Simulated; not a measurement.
# A thicker film of In2O3 (0001) from four thinner ones

In a field along its normal an insulating film takes a dipole p. Written as a length, p/(ε₀AE), it should grow by 1 − 1/ε for each ångström added.

How it was computed: unnamed code, plane waves with PAW datasets (the program's set soft_2), PBE; corundum films relaxed at a bulk in-plane lattice constant near the measured one, then held in weak fields of both signs with a dipole correction (A is the cell's area, E the outer field).

```
    run  distance between the outer atoms (Å)  p/(ε₀AE) (Å)
3 units                                 5.232         6.088
4 units                                 7.849         8.174
5 units                                10.409        10.214
6 units                                12.894        12.204
8 units                                17.890             ?
```

**Question.** What value belongs in the row marked “?”, and how far can the other rows tell?

A least-squares line through the 4 rows shown has slope 0.7981 and intercept 1.9105; no row lies more than 0.004 Å off it. That slope means ε = 1/(1 − 0.7981) = 4.95. At 17.890 it gives 0.7981 × 17.890 + 1.9105 = 16.189 Å, beyond the rows fitted. Rounding and scatter of the rows alone allow about ±0.009 Å there.

The run itself gives 16.203 Å: a miss of +0.014 Å, or 0.1 % of the value. The length is met to within 1 %, though ε is more sensitive than the length: the two thickest films give ε = 5.01.

**Limits.** This is the electronic response alone. A unit is one step of the cut along the normal (a plane, a pair of planes or a cell), and the layers relax along it, away from their bulk spacing where the functional's lattice constant differs from the one held.

Measured cost of this study's runs, whether or not they are used above (PBE, In2O3, k-mesh 6×6×1, cutoff 420 eV), all on 8 threads of Arm Neoverse V2, shared host:

| run | atoms | runs | wall time |
| --- | --- | --- | --- |
| relaxation of atoms | 15 | 3 | 41 to 48 s each |
| SCF | 15 | 3 | 11 to 13 s each |
| relaxation of atoms | 20 | 1 | 74 s |
| SCF | 20 | 3 | 15 to 18 s each |
| relaxation of atoms | 25 | 3 | 94 s to 1.9 min each |
| SCF | 25 | 3 | 23 to 29 s each |
| relaxation of atoms | 30 | 3 | 2.4 to 3.1 min each |
| SCF | 30 | 3 | 31 to 38 s each |
| relaxation of atoms | 40 | 1 | 5.3 min |
| SCF and DOS | 40 | 1 | 59 s |
| SCF | 40 | 2 | 73 s each |

[Logs are printed without paths, hosts, clocks, repeated set-up lines and the standing remarks that a program may print on its own settings, such as how far it seeks lower states.]
